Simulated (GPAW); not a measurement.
# Geometry or basis: what sets the conductance of a Au chain with two Zn atoms in line

Aim: the conductance of a Au chain with two Zn atoms in line after relaxation, and whether geometry, basis or functional moves it most.

Main program and level: GPAW 26.7.0; GPAW LCAO, PAW setups; relaxation of the junction within the symmetry of its start, lead ends held, in the first sound run; inputs show where later runs differ.

## 1. The structure

The cell holds 14 atoms: 12 Au and 2 Zn. Its edges and angles: a = 9.000 Å, b = 9.000 Å, c = 36.240 Å, α = 90.0°, β = 90.0°, γ = 90.0°. Regions: left lead, 6 atoms (6 Au); channel, 2 atoms (2 Zn); right lead, 6 atoms (6 Au). Vacuum lies along a and b. The structure is stacked along c, and the current runs across the ab planes.

## 2. Relaxation

Transmission follows bond lengths closely, so the atoms between the held lead ends are relaxed first, within whatever symmetry the start has.

run.py reads:

```python
import json
from ase import Atoms
from ase.constraints import FixAtoms
from ase.optimize import BFGS
from gpaw import GPAW, FermiDirac

device = Atoms(
    ['Au', 'Au', 'Au', 'Au', 'Au', 'Au', 'Zn', 'Zn', 'Au', 'Au', 'Au', 'Au', 'Au', 'Au'],
    positions=[
        [4.50000, 4.50000, 1.30000],
        [4.50000, 4.50000, 3.90000],
        [4.50000, 4.50000, 6.50000],
        [4.50000, 4.50000, 9.10000],
        [4.50000, 4.50000, 11.70000],
        [4.50000, 4.50000, 14.30000],
        [4.50000, 4.50000, 16.81990],
        [4.50000, 4.50000, 19.41990],
        [4.50000, 4.50000, 21.93980],
        [4.50000, 4.50000, 24.53980],
        [4.50000, 4.50000, 27.13980],
        [4.50000, 4.50000, 29.73980],
        [4.50000, 4.50000, 32.33980],
        [4.50000, 4.50000, 34.93980]],
    cell=[[9.0, 0.0, 0.0], [0.0, 9.0, 0.0], [0.0, 0.0, 36.2398]],
    pbc=True)

device.set_constraint(FixAtoms([0, 1, 2, 3, 4, 9, 10, 11, 12, 13]))
device.calc = GPAW(mode='lcao', basis='dzp', xc='PBE', h=0.18,
                   kpts={'size': (1, 1, 2), 'gamma': True},
                   symmetry={'tolerance': 1e-3, 'extra_ids': [1, 1, 1, 1, 1, 0, 0, 0, 0, 1, 1, 1, 1, 1]},
                   occupations=FermiDirac(0.1), maxiter=250,
                   mixer=dict(beta=0.1, nmaxold=8, weight=100.0),
                   convergence=dict(density=0.0001), txt='relax.txt')
path = []
opt = BFGS(device, maxstep=0.15)
opt.attach(lambda: path.append((device.get_potential_energy(), device.positions.tolist(), device.get_forces().tolist())))
relaxed = bool(opt.run(fmax=0.05, steps=50))
json.dump(dict(relaxed=relaxed, path=path, positions=device.positions.tolist(), moments=device.get_magnetic_moments().tolist(),
               forces=device.get_forces(apply_constraint=False).tolist()), open('result.json', 'w'))
```

On the command line:

```bash
$ OMP_NUM_THREADS=1 OPENBLAS_NUM_THREADS=1 python run.py
```

Log:

```text
Step          Energy          fmax
BFGS:    0      -14.056617        1.210404
BFGS:    1      -14.095393        0.985785
BFGS:    2      -14.172676        0.470546
BFGS:    3      -14.179231        0.440061
BFGS:    4      -14.208200        0.067460
BFGS:    5      -14.208590        0.017167
```

Wall time 2.3 min (1 thread of Arm Neoverse V2, shared host); peak memory 1.5 GiB.

The steps of the relaxation:

```
step  energy less that of the first step (eV)  largest force (eV/Å)
   1                                   0.0000                1.2104
   2                                  -0.0397                0.9858
   3                                  -0.1197                0.4705
   4                                  -0.1262                0.4401
   5                                  -0.1546                0.0675
   6                                  -0.1552                0.0172
```

The atoms that moved most (Å):

```
atom     dx     dy      dz  length
 Au6  0.000  0.000   0.138   0.138
 Au9  0.000  0.000  -0.138   0.138
 Zn8  0.000  0.000  -0.054   0.054
 Zn7  0.000  0.000   0.054   0.054
```

The relaxation lowered the energy of the cell by 0.155 eV (energies extrapolated to zero smearing; the optimiser's log prints free energies). The largest force left on a free atom is 0.017 eV/Å.

## 3. Double-zeta polarised basis

Localised orbitals split the wire into layers that couple to their neighbours alone, which is what the Green's function method needs; double zeta with polarisation is the usual level for numbers.

This step: GPAW LCAO, PAW setups; Landauer transmission from Green's functions with principal layers (ASE), zero bias (GPAW 26.7.0).

run.py reads:

```python
import json
import numpy as np
from ase import Atoms
from ase.transport.calculators import TransportCalculator
from gpaw import GPAW, FermiDirac
from gpaw.lcao.tools import get_lcao_hamiltonian
from scipy.linalg import eigh

# The junction with lead layers at both ends, along the third cell vector
device = Atoms(
    ['Au', 'Au', 'Au', 'Au', 'Au', 'Au', 'Zn', 'Zn', 'Au', 'Au', 'Au', 'Au', 'Au', 'Au'],
    positions=[
        [4.50000, 4.50000, 1.30000],
        [4.50000, 4.50000, 3.90000],
        [4.50000, 4.50000, 6.50000],
        [4.50000, 4.50000, 9.10000],
        [4.50000, 4.50000, 11.70000],
        [4.50000, 4.50000, 14.43840],
        [4.50000, 4.50000, 16.87384],
        [4.50000, 4.50000, 19.36596],
        [4.50000, 4.50000, 21.80140],
        [4.50000, 4.50000, 24.53980],
        [4.50000, 4.50000, 27.13980],
        [4.50000, 4.50000, 29.73980],
        [4.50000, 4.50000, 32.33980],
        [4.50000, 4.50000, 34.93980]],
    cell=[[9.0, 0.0, 0.0], [0.0, 9.0, 0.0], [0.0, 0.0, 36.2398]],
    pbc=True)

# One principal layer of the lead: the first 3 atoms of the device
lead = Atoms(
    ['Au', 'Au', 'Au'],
    positions=[
        [4.50000, 4.50000, 1.30000],
        [4.50000, 4.50000, 3.90000],
        [4.50000, 4.50000, 6.50000]],
    cell=[[9.0, 0.0, 0.0], [0.0, 9.0, 0.0], [0.0, 0.0, 7.8]],
    pbc=True)

settings = dict(mode='lcao', basis='dzp', xc='PBE', h=0.2,
                occupations=FermiDirac(0.1), maxiter=250,
                mixer=dict(beta=0.1, nmaxold=8, weight=100.0),
                convergence=dict(density=0.0001))
energies = np.arange(-2, 2 + 1e-9, 0.025)
eta = 0.0001
n1, n2 = 1, 1
# k and -k transmit alike, so half of the mesh across the current serves
mesh = [(i, j) for i in range(n1) for j in range(n2) if (i, j) <= (-i % n1, -j % n2)]
weights = np.array([1 if (i, j) == (-i % n1, -j % n2) else 2 for i, j in mesh]) / (n1 * n2)

# [... helper functions left out ...]
fermi_lead = ground_state(lead, (1, 1, 15), 'lead.txt')
fermi_device = ground_state(device, (1, 1, 2), 'device.txt')
# [... loop over the mesh left out, but for ...]
        # Shift the lead onto the potential of the device's first layer
        shift = ((H[:, 0, 0] - H0[:, 0, 0]) / S0[0, 0]).real.mean()
# [...]
kT = 8.617333e-5 * 300
bias = [0.1, 0.2, 0.5, 1.0, 1.5, 2.0]
# [... integrals and printing left out ...]
```

Log:

```text
basis functions: device 222, principal layer 45
Fermi level: lead -4.6464 eV, device -4.3551 eV; lead shifted by -0.0117 eV
largest coupling past the next layer 2.46e-07 eV, largest misfit of the first layer 0.023 eV
  E-E_F (eV)   T (one spin)  [channel counts left out]
    -2.000    7.4052e-01
    -1.975    7.2343e-01
    -1.950    7.0654e-01
    -1.925    6.8993e-01
    -1.900    6.7361e-01
    -1.875    6.5765e-01
    -1.850    6.4206e-01
    -1.825    6.2689e-01
    -1.800    6.1218e-01
    -1.775    5.9796e-01
    -1.750    5.8427e-01
    -1.725    5.7118e-01
    -1.700    5.5873e-01
    -1.675    5.4702e-01
    -1.650    5.3615e-01
    -1.625    5.2625e-01
[...]
1.825    8.1772e-01
     1.850    8.1724e-01
     1.875    8.1677e-01
     1.900    8.1630e-01
     1.925    8.1582e-01
     1.950    8.1534e-01
     1.975    8.1486e-01
     2.000    8.1438e-01
conductance at 300 K: 0.91047 G0 a cell; thermopower 0.1018 uV/K
current from the zero-bias T(E) at 0.1 V: 7.0528 uA
current from the zero-bias T(E) at 0.2 V: 14.096 uA
current from the zero-bias T(E) at 0.5 V: 35.115 uA
current from the zero-bias T(E) at 1.0 V: 70.501 uA
current from the zero-bias T(E) at 1.5 V: 106.14 uA
current from the zero-bias T(E) at 2.0 V: 141.36 uA
```

The job ended after 42 s (1 thread; peak memory 1.2 GiB).

This step gave:

```yaml
conductance: 0.9105 G₀
largest_coupling_past_the_next_principal_layer: 2.46e-7 eV
largest_misfit_of_the_first_principal_layer: 0.02340 eV
shift_that_aligns_the_lead: -0.01169 eV
basis_functions_of_the_junction: 222
basis_functions_of_a_principal_layer: 45
transmission_at_the_fermi_level_one_spin: 0.9110
```

One spin. Transmission, zone mean against energy, zero at the Fermi level:

```
energy (eV)  transmission, zone mean
     -2.000                    0.741
     -1.800                    0.612
     -1.600                    0.518
     -1.400                    0.574
     -1.325                    0.936
     -1.200                   8.8e-4
     -1.000                    0.907
     -0.800                    0.997
     -0.600                    0.970
     -0.400                    0.945
     -0.200                    0.901
      0.000                    0.911
      0.200                    0.901
      0.400                    0.884
      0.600                    0.867
      0.800                    0.848
      1.000                    0.842
      1.200                    0.833
      1.400                    0.827
      1.600                    0.822
      1.800                    0.818
      2.000                    0.814
```

Not self-consistent under bias; the bias window is split evenly. Table of current through one cell, from the zero-bias transmission by bias:

| bias (V) | current through one cell, from the zero-bias transmission (μA) |
| --- | --- |
| 0.100 | 7.05 |
| 0.200 | 14.1 |
| 0.500 | 35.1 |
| 1.000 | 70.5 |
| 1.500 | 106 |
| 2.000 | 141 |

Transmission of the three most open eigenchannels against energy, zero at the Fermi level:

```csv
energy (eV),channel 1,channel 2,channel 3
-2.000,0.729,0.00597,0.00597
-1.900,0.666,0.00385,0.00385
-1.800,0.607,0.00244,0.00244
-1.700,0.556,0.00158,0.00158
-1.600,0.515,0.00107,0.00107
-1.500,0.500,7.6e-4,7.6e-4
-1.400,0.573,5.5e-4,5.5e-4
-1.300,0.903,4.1e-4,4.1e-4
-1.200,3.1e-4,3.1e-4,2.6e-4
-1.100,0.436,3.6e-4,2.3e-4
-1.000,0.907,1.7e-4,1.7e-4
-0.900,0.987,1.2e-4,1.2e-4
-0.800,0.997,9.3e-5,9.3e-5
-0.700,0.991,7.0e-5,7.0e-5
-0.600,0.970,5.4e-5,5.4e-5
-0.500,0.951,4.2e-5,4.2e-5
-0.400,0.945,3.4e-5,3.4e-5
-0.300,0.943,2.8e-5,2.8e-5
-0.200,0.900,2.2e-5,2.2e-5
-0.100,0.910,3.7e-12,3.7e-12
0.000,0.911,0,0
0.100,0.907,0,0
0.200,0.901,0,0
0.300,0.893,0,0
0.400,0.884,0,0
0.500,0.875,0,0
0.600,0.867,0,0
0.700,0.859,0,0
0.800,0.848,0,0
0.900,0.847,0,0
1.000,0.842,0,0
1.100,0.837,0,0
1.200,0.833,0,0
1.300,0.830,0,0
1.400,0.827,0,0
1.500,0.824,0,0
1.600,0.822,0,0
1.700,0.820,0,0
1.800,0.818,0,0
1.900,0.816,0,0
2.000,0.814,0,0
```

Couplings past the next layer reach 2.5e-7 eV, small enough to drop; the matrix elements of the cell's first layer differ from the bulk lead's by up to 0.023 eV. That layer keeps its own values in the calculation, and only beyond it is the lead taken as perfect. The Fermi levels of lead and junction count from different zeros of potential, one for each periodic cell; with both set to zero, the small remaining shift is what aligns them. Without spin-orbit coupling, which is large for these atoms, channel counts and T are those of the scalar-relativistic bands. By hand: G = 0.9105 × 77.48 μS = 70.5 μS, a resistance of 14.2 kΩ; at 0.1 V a linear junction would pass 7.05 μA, and the integral over the bias window gives 7.05 μA.

## 4. Single-zeta polarised basis

The second zeta is dropped, the polarisation orbitals stay.

Edit run.py of step 3 so:

```diff
@@ -39,3 +39,3 @@
 
-settings = dict(mode='lcao', basis='dzp', xc='PBE', h=0.2,
+settings = dict(mode='lcao', basis='szp(dzp)', xc='PBE', h=0.2,
                 occupations=FermiDirac(0.1), maxiter=250,
```

Log:

```text
basis functions: device 132, principal layer 27
Fermi level: lead -4.4852 eV, device -4.1991 eV; lead shifted by -0.0175 eV
largest coupling past the next layer 2.47e-07 eV, largest misfit of the first layer 0.030 eV
  E-E_F (eV)   T (one spin)  [channel counts left out]
    -2.000    8.0746e-01
    -1.975    7.9379e-01
    -1.950    7.8012e-01
    -1.925    7.6661e-01
    -1.900    7.5341e-01
    -1.875    7.4064e-01
    -1.850    7.2840e-01
    -1.825    7.1674e-01
    -1.800    7.0570e-01
    -1.775    6.9531e-01
    -1.750    6.8559e-01
    -1.725    6.7657e-01
    -1.700    6.6828e-01
    -1.675    6.6077e-01
    -1.650    6.5410e-01
    -1.625    6.4837e-01
[...]
1.825    8.5315e-01
     1.850    8.5462e-01
     1.875    8.5611e-01
     1.900    8.5762e-01
     1.925    8.5915e-01
     1.950    8.6069e-01
     1.975    8.6226e-01
     2.000    8.6383e-01
conductance at 300 K: 0.90247 G0 a cell; thermopower 0.1367 uV/K
current from the zero-bias T(E) at 0.1 V: 6.9898 uA
current from the zero-bias T(E) at 0.2 V: 13.964 uA
current from the zero-bias T(E) at 0.5 V: 34.618 uA
current from the zero-bias T(E) at 1.0 V: 69.016 uA
current from the zero-bias T(E) at 1.5 V: 103.73 uA
current from the zero-bias T(E) at 2.0 V: 138.31 uA
```

Elapsed: 34 s, on 1 thread; peak memory 1.1 GiB.

Numbers from this step:

```
conductance                                    : 0.9025 G₀
largest coupling past the next principal layer : 2.47e-7 eV
largest misfit of the first principal layer    : 0.03029 eV
shift that aligns the lead                     : -0.01749 eV
basis functions of the junction                : 132
basis functions of a principal layer           : 27
transmission at the Fermi level (one spin)     : 0.9033
```

One spin. Transmission, zone mean against energy, zero at the Fermi level:

```
energy (eV)  transmission, zone mean
     -2.000                    0.807
     -1.900                    0.753
     -1.800                    0.706
     -1.700                    0.668
     -1.600                    0.644
     -1.500                    0.641
     -1.400                    0.695
     -1.300                    0.975
     -1.200                    0.199
     -1.100                    0.532
     -1.000                    0.873
     -0.900                    0.966
     -0.800                    0.997
     -0.775                    0.997
     -0.700                    0.976
     -0.600                    0.927
     -0.500                    0.907
     -0.400                    0.914
     -0.300                    0.912
     -0.200                    0.880
     -0.100                    0.901
      0.000                    0.903
      0.100                    0.898
      0.200                    0.889
      0.300                    0.878
      0.400                    0.868
      0.500                    0.858
      0.600                    0.850
      0.700                    0.842
      0.800                    0.837
      0.900                    0.833
      1.000                    0.830
      1.100                    0.829
      1.200                    0.829
      1.300                    0.831
      1.400                    0.833
      1.500                    0.837
      1.600                    0.841
      1.700                    0.846
      1.800                    0.852
      1.900                    0.858
      2.000                    0.864
```

Not self-consistent under bias; the bias window is split evenly. Current through one cell, from the zero-bias transmission against bias:

| bias (V) | current through one cell, from the zero-bias transmission (μA) |
| --- | --- |
| 0.100 | 6.99 |
| 0.200 | 14.0 |
| 0.500 | 34.6 |
| 1.000 | 69.0 |
| 1.500 | 104 |
| 2.000 | 138 |

Transmission of the three most open eigenchannels against energy, zero at the Fermi level:

```
energy (eV)  channel 1  channel 2  channel 3
     -2.000      0.779     0.0142     0.0142
     -1.900      0.735    0.00937    0.00937
     -1.800      0.695    0.00532    0.00532
     -1.700      0.662    0.00301    0.00301
     -1.600      0.640    0.00184    0.00184
     -1.500      0.638    0.00124    0.00124
     -1.400      0.693     9.2e-4     9.2e-4
     -1.300      0.974     7.3e-4     7.3e-4
     -1.200      0.198     6.7e-4     6.0e-4
     -1.100      0.531     4.9e-4     4.9e-4
     -1.000      0.873     4.0e-4     4.0e-4
     -0.900      0.965     3.2e-4     3.2e-4
     -0.800      0.996     2.7e-4     2.7e-4
     -0.700      0.975     2.4e-4     2.4e-4
     -0.600      0.927     2.2e-4     2.2e-4
     -0.500      0.907     2.2e-4     2.2e-4
     -0.400      0.913     2.2e-4     2.2e-4
     -0.300      0.911     2.2e-4     2.2e-4
     -0.200      0.880     2.2e-4     2.2e-4
     -0.100      0.901     1.0e-4     1.0e-4
      0.000      0.903          0          0
      0.100      0.898          0          0
      0.200      0.889          0          0
      0.300      0.878          0          0
      0.400      0.868          0          0
      0.500      0.858          0          0
      0.600      0.850          0          0
      0.700      0.842          0          0
      0.800      0.837          0          0
      0.900      0.833          0          0
      1.000      0.830          0          0
      1.100      0.829          0          0
      1.200      0.829          0          0
      1.300      0.831          0          0
      1.400      0.833          0          0
      1.500      0.837          0          0
      1.600      0.841          0          0
      1.700      0.846          0          0
      1.800      0.852          0          0
      1.900      0.858          0          0
      2.000      0.864          0          0
```

The conductance, 0.902 G₀, lies 0.9 % below that of the dzp run.

## 5. GPAW, sz: basis = "sz(dzp)"

The minimal basis is the cheapest rung: no second zeta and no polarisation.

Edit run.py of step 4 so:

```diff
@@ -39,3 +39,3 @@
 
-settings = dict(mode='lcao', basis='szp(dzp)', xc='PBE', h=0.2,
+settings = dict(mode='lcao', basis='sz(dzp)', xc='PBE', h=0.2,
                 occupations=FermiDirac(0.1), maxiter=250,
```

Log:

```text
basis functions: device 90, principal layer 18
Fermi level: lead -4.4268 eV, device -4.1676 eV; lead shifted by -0.0221 eV
largest coupling past the next layer 2.47e-07 eV, largest misfit of the first layer 0.034 eV
  E-E_F (eV)   T (one spin)  channels
    -2.000    8.3257e-01    3.0000
    -1.975    8.2147e-01    3.0000
    -1.950    8.1053e-01    3.0000
[...]
1.975    8.2452e-01    1.0000
     2.000    8.2634e-01    1.0000
conductance at 300 K: 0.90959 G0 a cell; thermopower 0.5167 uV/K
current from the zero-bias T(E) at 0.1 V: 7.0453 uA
current from the zero-bias T(E) at 0.2 V: 14.077 uA
current from the zero-bias T(E) at 0.5 V: 34.906 uA
current from the zero-bias T(E) at 1.0 V: 69.16 uA
current from the zero-bias T(E) at 1.5 V: 103.45 uA
current from the zero-bias T(E) at 2.0 V: 137.58 uA
```

It took 29 s on 1 thread; peak memory 1.1 GiB.

This step gave:

```yaml
conductance: 0.9096 G₀
largest_misfit_of_the_first_principal_layer: 0.03413 eV
shift_that_aligns_the_lead: -0.02208 eV
basis_functions_of_the_junction: 90
basis_functions_of_a_principal_layer: 18
transmission_at_the_fermi_level_one_spin: 0.9103
open_channels_of_the_lead_at_the_fermi_level_one_spin: 1
```

The conductance equals that of the dzp run to 0.2 %.

(Part 1 of 2 ends here.)

[Logs are printed without paths, hosts, clocks, repeated set-up lines and the standing remarks that a program may print on its own settings, such as how far it seeks lower states.]

[Hosts, paths, dates, database ids (printed as entryN), source tags and the programs' standing remarks are cut or masked in the printed files.]
